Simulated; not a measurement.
## One crystal, many levels of theory: Ga3As2P (zincblende [001] superlattice)

What gap does each level of theory give for Ga3As2P (zincblende [001] superlattice), and in what time?

Method: density functionals, hybrids and G0W0, plane waves, PAW.

Most raw output is cut from this account.

### Step 1. Starting point

The cell holds 12 atoms: 6 Ga, 4 As and 2 P. Cell: a = 3.953 Å, b = 3.953 Å, c = 16.719 Å, α = 90.0°, β = 90.0°, γ = 90.0°. It derives from GaAs. Regions: GaAs, 8 atoms (4 Ga and 4 As); GaP, 4 atoms (2 Ga and 2 P). The structure's axis is c.

The structure was relaxed with PBEsol. The runs that relaxed it are not among those shown.

The logs state that the PAW files were generated under PBE.

### Step 2. PBEsol on the 6×6×2 mesh

Levels along a band path and on the mesh show where this functional puts the band edges.

This step: DFT, PBEsol, plane waves, PAW; PAW set soft_1.

input.yaml reads:

```yaml
crystal:
  lattice:
    - [3.9526667531, 0.0, 0.0]
    - [0.0, 3.9526667531, 0.0]
    - [0.0, 0.0, 16.7187632196]
  atoms:
    - { symbol: Ga, position: [0.0, 0.0, 0.0395351084] }
    - { symbol: As, position: [0.5, 0.0, 0.1249220021] }
    - { symbol: Ga, position: [0.5, 0.5, 0.2101910291] }
    - { symbol: As, position: [0.0, 0.5, 0.2956087313] }
    - { symbol: Ga, position: [0.0, 0.0, 0.381024283] }
    - { symbol: As, position: [0.5, 0.0, 0.4664398346] }
    - { symbol: Ga, position: [0.5, 0.5, 0.5518575369] }
    - { symbol: As, position: [0.0, 0.5, 0.6371265638] }
    - { symbol: Ga, position: [0.0, 0.0, 0.7225134575] }
    - { symbol: P, position: [0.5, 0.0, 0.8017342396] }
    - { symbol: Ga, position: [0.5, 0.5, 0.881024283] }
    - { symbol: P, position: [0.0, 0.5, 0.9603143264] }
kpoints:
  mp_grid: { grid: [6, 6, 2] }
  band_path:
    path:
      - [[0.0, 0.0, 0.0], [0.0, 0.5, 0.0], [0.5, 0.5, 0.0], [0.0, 0.0, 0.0], [0.0, 0.0, 0.5], [0.0, 0.5, 0.5], [0.5, 0.5, 0.5], [0.0, 0.0, 0.5]]
      - [[0.0, 0.5, 0.0], [0.0, 0.5, 0.5]]
      - [[0.5, 0.5, 0.0], [0.5, 0.5, 0.5]]
    npoints: 10
hamiltonian:
  xc: pbesol
  pseudopotentials: { kind: paw, paw: { folder: soft_1 }, xc_functional: pbe }
scf:
  occupations: { method: fermi_dirac, width: 0.02 }
  n_extra_bands: 8
output:
  eigenvalues: true
  write_density: true
  write_potential: true
  elf: true
  volumetric_format: npy
```

Launch:

```bash
dft run input.yaml --threads 2 --pin off --max-ram 73728MiB --backend cuda --events-out ev --progress --plain --runs-dir out --devices 1 --max-vram 13GiB
```

Wall time 11 s (1 × NVIDIA H100 80GB HBM3 (shared by 6 runs) with 2 threads of AMD EPYC 7R13 (Zen 3), shared host); peak memory 1.1 GiB; 13 s of CPU time.

Numbers from this step:

```
filled bands         : 74
gap                  : 0.8228 eV
valence top at       : Γ
conduction bottom at : Γ
least direct gap     : 0.8228 eV
```

Over mesh and path the gap is 0.823 eV, direct, at k = Γ.

### Step 3. PBEsol+SOC on the 6×6×2 mesh

This run has two-component orbitals with spin-orbit coupling.

This step: DFT, PBEsol with spin-orbit coupling, plane waves, PAW; PAW set soft_1.

Edit input.yaml of step 2 so:

```diff
@@ -22,17 +22,19 @@
     path:
-      - [[0.0, 0.0, 0.0], [0.0, 0.5, 0.0], [0.5, 0.5, 0.0], [0.0, 0.0, 0.0], [0.0, 0.0, 0.5], [0.0, 0.5, 0.5], [0.5, 0.5, 0.5], [0.0, 0.0, 0.5]]
-      - [[0.0, 0.5, 0.0], [0.0, 0.5, 0.5]]
-      - [[0.5, 0.5, 0.0], [0.5, 0.5, 0.5]]
-    npoints: 10
+      - [0.0, 0.0, 0.0]
+      - [0.0, 0.5, 0.0]
+      - [0.5, 0.5, 0.0]
+      - [0.0, 0.0, 0.5]
+      - [0.0, 0.5, 0.5]
+      - [0.5, 0.5, 0.5]
+    npoints: 1
 hamiltonian:
   xc: pbesol
-  pseudopotentials: { kind: paw, paw: { folder: soft_1 }, xc_functional: pbe }
+  pseudopotentials: { kind: paw_fr, paw: { folder: soft_1 }, xc_functional: pbe }
 scf:
   occupations: { method: fermi_dirac, width: 0.02 }
-  n_extra_bands: 8
+  n_extra_bands: 16
+magnetization:
+  noncollinear: true
+  spin_orbit: true
 output:
   eigenvalues: true
-  write_density: true
-  write_potential: true
-  elf: true
-  volumetric_format: npy
```

The job ended after 12 s (1 × NVIDIA H100 80GB HBM3 (shared by 6 runs) with 2 threads; peak memory 1.2 GiB).

This step gave:

| Item | Value |
| --- | --- |
| gap | 0.7309 eV |
| valence top at | Γ |
| conduction bottom at | Γ |
| least direct gap | 0.7309 eV |

Over mesh and listed points the gap is 0.731 eV, direct, at k = Γ. PBEsol+SOC against PBEsol: 0.731 − 0.823 = −0.092 eV, with the same mesh, set of files (read in its fully relativistic form for the spin-orbit run) and cutoff, and both edges at the same k points. The spin-orbit run sees mesh and listed points alone, so its gap is an upper bound: the coupling can move an edge off these points, the more so as this crystal has no centre of inversion, and the change over the zone, its sign included where it is small, is not known.

### Step 4. HSE06 on the 4×4×2 mesh

HSE06 mixes in a quarter of exact exchange at short range.

This step: DFT, HSE06, plane waves, PAW; PAW set soft_1.

Edit input.yaml of step 3 so:

```diff
@@ -19,3 +19,3 @@
 kpoints:
-  mp_grid: { grid: [6, 6, 2] }
+  mp_grid: { grid: [4, 4, 2] }
   band_path:
@@ -30,11 +30,12 @@
 hamiltonian:
-  xc: pbesol
-  pseudopotentials: { kind: paw_fr, paw: { folder: soft_1 }, xc_functional: pbe }
+  xc: hse06
+  pseudopotentials: { kind: paw, paw: { folder: soft_1 } }
 scf:
-  occupations: { method: fermi_dirac, width: 0.02 }
-  n_extra_bands: 16
-magnetization:
-  noncollinear: true
-  spin_orbit: true
+  occupations: { method: fixed }
+  n_extra_bands: 8
 output:
   eigenvalues: true
+  write_density: true
+  write_potential: true
+  elf: true
+  volumetric_format: npy
```

The job ended after 65 s (1 × NVIDIA H100 80GB HBM3 (shared by 6 runs) with 2 threads; peak memory 2 GiB).

Numbers from this step:

- gap: 1.819 eV
- valence top at: Γ
- conduction bottom at: Γ
- least direct gap: 1.819 eV
- exact-exchange fraction: 0.25

Over mesh and listed points the gap is 1.819 eV, direct, at k = Γ. HSE06 against PBEsol: 1.819 − 0.823 = +0.996 eV. The runs also differ in mesh (6×6×2 and 4×4×2), so how much of this comes from the functional alone is not known. The program's warnings for this run: metallic iterate.

### Step 5. G0W0@PBEsol, 4×4×2 mesh, 1089 empty bands, screening to 150 eV, PAW set soft_1 files

G0W0 replaces the xc potential by a self-energy built once from the orbitals of the start. Levels are corrected in the window of bands that the input names, at points of the mesh.

This step: G0W0 on PBEsol, plane waves, PAW; PAW set soft_1.

Edit input.yaml of step 4 so:

```diff
@@ -20,22 +20,12 @@
   mp_grid: { grid: [4, 4, 2] }
-  band_path:
-    path:
-      - [0.0, 0.0, 0.0]
-      - [0.0, 0.5, 0.0]
-      - [0.5, 0.5, 0.0]
-      - [0.0, 0.0, 0.5]
-      - [0.0, 0.5, 0.5]
-      - [0.5, 0.5, 0.5]
-    npoints: 1
 hamiltonian:
-  xc: hse06
-  pseudopotentials: { kind: paw, paw: { folder: soft_1 } }
+  xc: pbesol
+  pseudopotentials: { kind: paw, paw: { folder: soft_1 }, xc_functional: pbe }
 scf:
   occupations: { method: fixed }
-  n_extra_bands: 8
-output:
-  eigenvalues: true
-  write_density: true
-  write_potential: true
-  elf: true
-  volumetric_format: npy
+gw:
+  n_empty_bands: 1089
+  ecut_chi: 150.0
+  qp_bands: [v4, c4]
+  qp_kpoints: band_edges
+  screening: { model: contour_deformation }
```

Wall time 1.8 min (1 × NVIDIA H100 80GB HBM3 (shared by 6 runs) with 2 threads); peak memory 4.7 GiB; 3.1 min of CPU time.

This step gave:

```yaml
bands_summed: 1163
rpa_eps_infinity_on_this_mesh_eigenvalues: 19.46, 25.14, 25.14
plane_waves_in_the_screening_matrix: 1053
g0w0_gap_over_the_corrected_points: 1.647 eV
k_of_the_valence_top: 0, 0, 0
k_of_the_conduction_bottom: 0, 0, 0
starting_gap_on_the_mesh: 0.8161 eV
z_at_the_valence_top: 0.7629
z_at_the_conduction_bottom: 0.7753
least_direct_g0w0_gap_over_the_corrected_points: 1.647 eV
```

Over 8 of 12 irreducible mesh points the G0W0 gap is 1.647 eV, direct, at k = Γ. The PBEsol gap of this run on the mesh is 0.816 eV. The two states that bound the G0W0 gap lie that far apart at the start, so the correction of the gap is 1.647 − 0.816 = +0.831 eV.

### Step 6. All levels together

Each gap is the least one over the points named; times are wall times on shared hosts, not benchmarks. A G0W0 time includes the run's own self-consistent start. Runs with listed points see these and the mesh alone, so an edge that moves elsewhere is missed. Rows marked * are further runs, not shown as steps, whose inputs differ from the G0W0 step on the same start in the columns given; solver thresholds can differ too.

| level | mesh | files, cutoff | bands summed, screening | points | gap (eV) | valence top | conduction bottom | least direct gap (eV) | time |
| --- | --- | --- | --- | --- | --- | --- | --- | --- | --- |
| PBEsol | 6×6×2 | soft_1 PAW, 420 eV | - | mesh and path | 0.823 | Γ | Γ | 0.823 | 11 s |
| PBEsol+SOC | 6×6×2 | soft_1 PAW, 420 eV | - | mesh and listed points | 0.731 | Γ | Γ | 0.731 | 12 s |
| HSE06 | 4×4×2 | soft_1 PAW, 420 eV | - | mesh and listed points | 1.819 | Γ | Γ | 1.819 | 65 s |
| G0W0@PBEsol* | 4×4×2 | soft_1 PAW, 420 eV | 349, 60 eV | 8 of 12 irreducible mesh points | 1.611 | Γ | Γ | 1.611 | 18 s |
| G0W0@PBEsol | 4×4×2 | soft_1 PAW, 420 eV | 1163, 150 eV | 8 of 12 irreducible mesh points | 1.647 | Γ | Γ | 1.647 | 1.8 min |

### Step 7. Summary of results

```yaml
pbesol_over_mesh_and_path: 0.823 eV
pbesol_soc_over_mesh_and_listed_points: 0.731 eV
hse06_over_mesh_and_listed_points: 1.819 eV
g0w0_pbesol_1163_bands_4x4x2_over_8_of_12_irreducible_mesh_points: 1.647 eV
known_limits: finite bands, screening cutoff and k mesh; no spin-orbit coupling in G0W0; d shells not analysed; large ε∞ on the G0W0 mesh
```

In words: The rows run from 0.731 eV (PBEsol+SOC) to 1.819 eV (HSE06). They differ in mesh, bands and screening cutoff of G0W0 and the points over which the gap was sought as well as in level, so only pairs that share these are like for like. PBEsol+SOC against PBEsol: 0.731 − 0.823 = −0.092 eV, with the same mesh, set of files (read in its fully relativistic form for the spin-orbit run) and cutoff, and both edges at the same k points. The spin-orbit run sees mesh and listed points alone, so its gap is an upper bound: the coupling can move an edge off these points, the more so as this crystal has no centre of inversion, and the change over the zone, its sign included where it is small, is not known. G0W0@PBEsol (1163 bands, 4×4×2) moves the gap of its own start on the mesh by 1.647 − 0.816 = +0.831 eV, between the same two levels. Both edges that PBEsol shows over mesh and path lie at k points where levels were corrected. Levels at other points were not corrected, so a lower G0W0 gap elsewhere in the zone is not ruled out. What spin-orbit coupling does to the G0W0 levels was not computed, so no sum with the G0W0 gap is formed. For G0W0@PBEsol: from 349 bands and 60 eV to 1163 bands and 150 eV the gap moves by 1.647 − 1.611 = +0.036 eV; bands and screening cutoff rise together, so their parts are not told apart. The states that bound the gap change along the series, so no limit is drawn and it is not known. The G0W0 runs are scalar-relativistic. One-shot GW is known to converge slowly in bands for compounds with shallow d shells. The cell holds Ga; the filling of the d shell and its place against the gap were not analysed here. The largest eigenvalue of the RPA ε∞ is large: 25 in G0W0@PBEsol (4×4×2, 1163 bands) and 25 in G0W0@PBEsol (4×4×2, 349 bands). A coarse mesh can overstate it where a direct gap is narrow; the runs shown don't test that. No pair of G0W0 runs that differ in the mesh alone is shown (4×4×2 is a supercell whose nearest images lie 16 Å apart), so the error from the mesh is not known here. G0W0 is shown with one set of atomic data (soft_1 PAW), so the error from the files is not known here.

[Paths, hosts, dates, memory and timing lines, banners, echoed tables and standing remarks are left out of the program output.]

[Logs are printed without paths, hosts, clocks, repeated set-up lines and the standing remarks that a program may print on its own settings, such as how far it seeks lower states.]

[Runs of the session that timed out or met a known fault of the program may be left out.]

[Cells called generated may have been cut or substituted from an entry of the Crystallography Open Database or the Materials Project.]

[Hosts, paths, dates, database ids (printed as entryN), source tags and the programs' standing remarks are cut or masked in the printed files.]

[Where an RPA ε∞ is given, it is that of the G0W0 mesh and is not shown converged in it. Names of k-points follow the symmetry that the program found, which can be lower than the space group named. Band edges on a path are those of the sampled points; other points can move an edge, and change direct to indirect where valleys lie close.]

[Hybrid gaps are those of their k-mesh and are not shown converged in it.]
